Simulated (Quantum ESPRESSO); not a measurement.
# 2H-MoSe2, layer by layer, part 7 of 8

Wanted: polarisability and band edges of 2H-MoSe2, layer by layer.

Quantum ESPRESSO 7.5; plane-wave DFT, PBE, GBRV ultrasoft pseudopotentials.

So far. Step 12 (Band structure, 1 layer: spin-orbit coupling): Along this path the valence top lies at K and the conduction bottom at K. Step 13 (Variable-cell relaxation, 2 layers):  The last row is no step: it is a fresh SCF in the final cell with a new plane-wave basis, +1 meV from the row before.

### 14. Self-consistent run, 2 layers: no field

Level of this step: plane-wave DFT, PBE, GBRV ultrasoft pseudopotentials (Quantum ESPRESSO 7.5).

Input file n2.f0.in:

```
&control
  prefix = 'n2.f0'
  outdir = './out'
  pseudo_dir = './pseudo'
  calculation = 'scf'
  tprnfor = .true.
  tefield = .true.
  dipfield = .true.
/
&system
  ibrav = 0
  nat = 6
  ntyp = 2
  ecutwfc = 40
  ecutrho = 200
  occupations = 'smearing'
  smearing = 'fd'
  degauss = 0.004
  edir = 3
  emaxpos = 0.97
  eopreg = 0.04
  eamp = 0.0
  nbnd = 30
/
&electrons
  conv_thr = 1e-09
  mixing_beta = 0.4
  electron_maxstep = 120
  mixing_mode = 'plain'
/
ATOMIC_SPECIES
  Se  78.9710  se_pbe_v1.uspp.F.UPF
  Mo  95.9500  mo_pbe_v1.uspp.F.UPF
CELL_PARAMETERS angstrom
  3.28186185400000 0.00000000000000 0.00000000000000
  -1.64093092700000 2.84217573700000 0.00000000000000
  0.00000000000000 0.00000000000000 27.36212734700000
ATOMIC_POSITIONS crystal
  Se  0.333333333300 0.666666666700 0.321287915400
  Mo  0.000000000000 0.000000000000 0.382465985500
  Se  0.333333333300 0.666666666700 0.443649983700
  Se  0.000000000000 0.000000000000 0.556350016300
  Mo  0.333333333300 0.666666666700 0.617534014500
  Se  0.000000000000 0.000000000000 0.678712084600
K_POINTS automatic
  12 12 1 0 0 0
```

On the command line:

```bash
> OMP_NUM_THREADS=1 mpirun -n 4 pw.x -nk 4 -in n2.f0.in > n2.f0.out
```

Output:

```text
[banner, memory and clock lines left out]
Program PWSCF v.7.5 starts
[...]
number of electrons       =        52.00
     number of Kohn-Sham states=           30
     kinetic-energy cutoff     =      40.0000  Ry
     charge density cutoff     =     200.0000  Ry
[...]
number of k points=    74  Fermi-Dirac smearing, width (Ry)=  0.0040
[...]
Dense  grid:    81881 G-vectors     FFT dimensions: (  27,  27, 240)
[...]
negative rho (up, down):  3.061E-03 0.000E+00
[...]
Starting wfcs are   42 randomized atomic wfcs
[...]
negative rho (up, down):  3.138E-03 0.000E+00
[...]
estimated scf accuracy    <       0.43169501 Ry
[...]
negative rho (up, down):  3.075E-03 0.000E+00
[...]
estimated scf accuracy    <       0.90324956 Ry
[...]
negative rho (up, down):  3.076E-03 0.000E+00
[...]
estimated scf accuracy    <       0.02139629 Ry
[...]
negative rho (up, down):  3.108E-03 0.000E+00
[...]
estimated scf accuracy    <       0.13520308 Ry
[...]
negative rho (up, down):  3.123E-03 0.000E+00
[...]
estimated scf accuracy    <       0.02987534 Ry
[...]
negative rho (up, down):  3.119E-03 0.000E+00
[...]
estimated scf accuracy    <       0.00953967 Ry
[...]
negative rho (up, down):  3.117E-03 0.000E+00
[...]
estimated scf accuracy    <       0.00125907 Ry
[...]
negative rho (up, down):  3.118E-03 0.000E+00
[...]
estimated scf accuracy    <       0.00005803 Ry
[...]
negative rho (up, down):  3.118E-03 0.000E+00
[...]
estimated scf accuracy    <       0.00007069 Ry
[...]
negative rho (up, down):  3.119E-03 0.000E+00
[...]
estimated scf accuracy    <       0.00005835 Ry
[...]
negative rho (up, down):  3.119E-03 0.000E+00
[...]
estimated scf accuracy    <       0.00002579 Ry
[...]
negative rho (up, down):  3.118E-03 0.000E+00
[...]
estimated scf accuracy    <       0.00000854 Ry
[...]
negative rho (up, down):  3.118E-03 0.000E+00
[...]
estimated scf accuracy    <       0.00000028 Ry
[...]
negative rho (up, down):  3.118E-03 0.000E+00
[...]
estimated scf accuracy    <       0.00000005 Ry
[...]
negative rho (up, down):  3.118E-03 0.000E+00
[...]
estimated scf accuracy    <       0.00000002 Ry
[...]
negative rho (up, down):  3.118E-03 0.000E+00
[...]
estimated scf accuracy    <          5.4E-09 Ry
[...]
negative rho (up, down):  3.118E-03 0.000E+00
[...]
Total length         49.6386 bohr
[...]
estimated scf accuracy    <          6.8E-09 Ry
[...]
negative rho (up, down):  3.118E-03 0.000E+00
[...]
Computed dipole along edir(3) :
        Dipole               -0.0001 Ry au,         -0.0002 Debye
        Dipole field         -0.0000 Ry au,
        Potential amp.        0.0000 Ry
        Total length         49.6386 bohr
[...]
the Fermi energy is     2.8256 ev
!    total energy              =    -453.38382199 Ry
     estimated scf accuracy    <          6.5E-10 Ry
     smearing contrib. (-TS)   =      -0.00000014 Ry
     internal energy E=F+TS    =    -453.38382185 Ry
[...]
one-electron contribution =   -2947.50041683 Ry
     hartree contribution      =    1480.70748242 Ry
     xc contribution           =    -157.71278062 Ry
     ewald contribution        =    1171.12189318 Ry
     electric field correction =       0.00000000 Ry
     convergence has been achieved in  18 iterations
     negative rho (up, down):  3.118E-03 0.000E+00
[...]
Total force =     0.007639     Total SCF correction =     0.000117
[...]
```

Elapsed: 2.3 min, on 4 MPI ranks of Arm Neoverse V2, shared host; peak memory 0.82 GiB; 9 min of CPU time.

Numbers from this step:

- free energy: -6168.6011 eV
- Fermi energy: 2.826 eV
- dipole along the normal: -4.16e-5 e·Å
- valence top, on the run's zero: 2.287 eV
- conduction bottom, on the run's zero: 3.451 eV
- gap by band count: 1.165 eV

### 15. Potential by pp.x, 2 layers

Input file n2.f0.pot.in:

```
&inputpp
  prefix = 'n2.f0'
  outdir = './out'
  filplot = 'n2.f0.pot.dat'
  plot_num = 11
/
```

On the command line:

```bash
> OMP_NUM_THREADS=1 mpirun -n 4 pp.x -in n2.f0.pot.in > n2.f0.pot.out
```

Wall time 0.92 s (4 MPI ranks); peak memory 0.11 GiB.

Numbers from this step:

```
slope of the potential above                                          : 4.70e-5 eV/Å
upper vacuum line continued to the top atoms, over the valence top    : 5.080 eV
slope of the potential below                                          : -3.42e-5 eV/Å
lower vacuum line continued to the bottom atoms, over the valence top : 5.080 eV
vacuum level at the upper face over the valence top of the mesh       : 5.081 eV
vacuum level at the lower face over the valence top of the mesh       : 5.080 eV
```

### 16. SCF with pw.x, 2 layers: field 0.1 V/Å

n2.f1.in is the input of step 14 with these lines changed:

```diff
@@ -1,3 +1,3 @@
 &control
-  prefix = 'n2.f0'
+  prefix = 'n2.f1'
   outdir = './out'
@@ -21,3 +21,3 @@
   eopreg = 0.04
-  eamp = 0.0
+  eamp = 0.00194469
   nbnd = 30
@@ -29,2 +29,3 @@
   mixing_mode = 'plain'
+  startingpot = 'file'
 /
```

On the command line:

```bash
> cp -r out/n2.f0.save out/n2.f1.save
> OMP_NUM_THREADS=1 mpirun -n 4 pw.x -nk 4 -in n2.f1.in > n2.f1.out
```

Output:

```text
[banner, memory and clock lines left out]
Program PWSCF v.7.5 starts
[...]
number of electrons       =        52.00
     number of Kohn-Sham states=           30
     kinetic-energy cutoff     =      40.0000  Ry
     charge density cutoff     =     200.0000  Ry
[...]
number of k points=    74  Fermi-Dirac smearing, width (Ry)=  0.0040
[...]
Dense  grid:    81881 G-vectors     FFT dimensions: (  27,  27, 240)
[...]
The initial density is read from file :
[...]
negative rho (up, down):  3.118E-03 0.000E+00
[...]
Starting wfcs are   42 randomized atomic wfcs
[...]
negative rho (up, down):  3.116E-03 0.000E+00
[...]
estimated scf accuracy    <       0.02769457 Ry
[...]
negative rho (up, down):  3.114E-03 0.000E+00
[...]
estimated scf accuracy    <       2.76964107 Ry
[...]
negative rho (up, down):  3.111E-03 0.000E+00
[...]
estimated scf accuracy    <       0.01937197 Ry
[...]
negative rho (up, down):  3.110E-03 0.000E+00
[...]
estimated scf accuracy    <       0.00372973 Ry
[...]
negative rho (up, down):  3.111E-03 0.000E+00
[...]
estimated scf accuracy    <       0.00300750 Ry
[...]
negative rho (up, down):  3.111E-03 0.000E+00
[...]
estimated scf accuracy    <       0.00260212 Ry
[...]
negative rho (up, down):  3.111E-03 0.000E+00
[...]
estimated scf accuracy    <       0.00177950 Ry
[...]
negative rho (up, down):  3.111E-03 0.000E+00
[...]
estimated scf accuracy    <       0.00123401 Ry
[...]
negative rho (up, down):  3.112E-03 0.000E+00
[...]
estimated scf accuracy    <       0.00082041 Ry
[...]
negative rho (up, down):  3.117E-03 0.000E+00
[...]
estimated scf accuracy    <       0.00049924 Ry
[...]
negative rho (up, down):  3.116E-03 0.000E+00
[...]
estimated scf accuracy    <       0.00001076 Ry
[...]
negative rho (up, down):  3.116E-03 0.000E+00
[...]
estimated scf accuracy    <       0.00000139 Ry
[...]
negative rho (up, down):  3.116E-03 0.000E+00
[...]
estimated scf accuracy    <       0.00000065 Ry
[...]
negative rho (up, down):  3.116E-03 0.000E+00
[...]
estimated scf accuracy    <       0.00000003 Ry
[...]
negative rho (up, down):  3.116E-03 0.000E+00
[...]
estimated scf accuracy    <       0.00000003 Ry
[...]
negative rho (up, down):  3.116E-03 0.000E+00
[...]
estimated scf accuracy    <       0.00000001 Ry
[...]
negative rho (up, down):  3.116E-03 0.000E+00
[...]
Computed dipole along edir(3) :
        Dipole                0.1098 Ry au,          0.2792 Debye
        Dipole field          0.0008 Ry au,
        E field amplitude [Ha a.u.]:  1.9447E-03
        Potential amp.        0.1135 Ry
        Total length         49.6386 bohr
[...]
the Fermi energy is     2.8409 ev
!    total energy              =    -453.38403543 Ry
     estimated scf accuracy    <          8.2E-10 Ry
     smearing contrib. (-TS)   =      -0.00000015 Ry
     internal energy E=F+TS    =    -453.38403529 Ry
[...]
one-electron contribution =   -2947.49788319 Ry
     hartree contribution      =    1480.70502161 Ry
     xc contribution           =    -157.71272769 Ry
     ewald contribution        =    1171.12189318 Ry
     electric field correction =      -0.00033920 Ry
     convergence has been achieved in  17 iterations
     negative rho (up, down):  3.116E-03 0.000E+00
[...]
Total force =     0.007690     Total SCF correction =     0.000181
[...]
```

The job ended after 2.3 min (4 MPI ranks; peak memory 0.67 GiB; 9.2 min of CPU time).

This step gave:

| Item | Value |
| --- | --- |
| free energy | -6168.6041 eV |
| Fermi energy | 2.841 eV |
| dipole along the normal | 0.05813 e·Å |
| valence top, on the run's zero | 2.304 eV |
| conduction bottom, on the run's zero | 3.464 eV |
| gap by band count | 1.160 eV |

### 17. Potential by pp.x, 2 layers

Input file n2.f1.pot.in:

```
&inputpp
  prefix = 'n2.f1'
  outdir = './out'
  filplot = 'n2.f1.pot.dat'
  plot_num = 11
/
```

On the command line:

```bash
> OMP_NUM_THREADS=1 mpirun -n 4 pp.x -in n2.f1.pot.in > n2.f1.pot.out
```

Run time: 0.92 s. Hardware: 4 MPI ranks; peak memory 0.11 GiB; 3.4 s of CPU time.

This step gave:

| Property | Result |
| --- | --- |
| slope of the potential above | 0.1000 eV/Å |
| upper vacuum line continued to the top atoms, over the valence top | 5.004 eV |
| slope of the potential below | 0.09996 eV/Å |
| lower vacuum line continued to the bottom atoms, over the valence top | 5.154 eV |

The slope in the vacuum is 0.100 eV/Å for an applied 0.10 V/Å, as it should be.

(Continued in part 8 of 8.)

[Logs are printed without paths, hosts, clocks, repeated set-up lines and the standing remarks that a program may print on its own settings, such as how far it seeks lower states.]

[Hosts, paths, dates, database ids (printed as entryN), source tags and the programs' standing remarks are cut or masked in the printed files.]

[Maps of the electrostatic potential energy from the unnamed code leave out the sawtooth potential of an applied field or a dipole correction, so their vacuum need not be flat; planar profiles and work functions include it.]
